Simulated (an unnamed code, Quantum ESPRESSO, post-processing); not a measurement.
Records of electronic-structure calculations.

### Si chain with one bond drawn out by 2.0 Å: ballistic transmission

The cell holds 10 atoms: 10 Si. Its edges and angles: a = 7.500 Å, b = 7.500 Å, c = 24.000 Å, α = 90.0°, β = 90.0°, γ = 90.0°. Regions: left lead, 5 atoms (5 Si); right lead, 5 atoms (5 Si). Vacuum lies along a and b. The structure is stacked along c, and the current runs across the ab planes.

```
method                                                     : plane-wave DFT, PBE, GBRV ultrasoft pseudopotentials (and 3 further levels or steps)
program                                                    : Quantum ESPRESSO 7.5, the unnamed code and post-processing
settings of one run                                        : cutoff 34 Ry, smearing, Marzari-Vanderbilt smearing, smearing width 0.01 Ry, SCF threshold 1.00e-7 Ry, gbrv-pbe-1.5 potentials, 1×1×3 k-mesh, mpi ranks 2, pools 1, omp threads 1
notes                                                      : the unnamed code finds a step of 41 meV across the lead’s period inside the junction cell: the lead is too short to be bulk-like, which bears on both codes. pwcond’s lead, cut out of the junction cell, has fewer channels than the unnamed code’s near 0.4 eV, so its T is in doubt there. The geometry is as built, not relaxed, and the leads are short.
conductance from T at the Fermi level, a cell (G₀ = 2e²/h) : 0.113 G₀
lead channels per spin                                     : 3.00
the same conductance by unnamed                            : 0.0928 G₀
```

The junction conducts 0.113 G₀ a cell at the Fermi level (PBE, GBRV ultrasoft). At the Fermi level the junction passes 3.8 % of what the leads offer.

Wall times in the study that this comes from, which may hold more runs than are used here (PBE, Si, 10 atoms), on shared hosts:

| program | run | k-mesh | cutoff | hardware | wall time |
| --- | --- | --- | --- | --- | --- |
| unnamed code | SCF and transmission | 1×1×4 | 420 eV | 2 threads of Arm Neoverse V2 | 44 s |

Each time is that of one step. Some steps read the files of earlier runs, which need not all be listed here.

[Logs are printed without paths, hosts, clocks, repeated set-up lines and the standing remarks that a program may print on its own settings, such as how far it seeks lower states.]

[Hosts, paths, dates, database ids (printed as entryN), source tags and the programs' standing remarks are cut or masked in the printed files.]

[Maps of the electrostatic potential energy from the unnamed code leave out the sawtooth potential of an applied field or a dipole correction, so their vacuum need not be flat; planar profiles and work functions include it.]
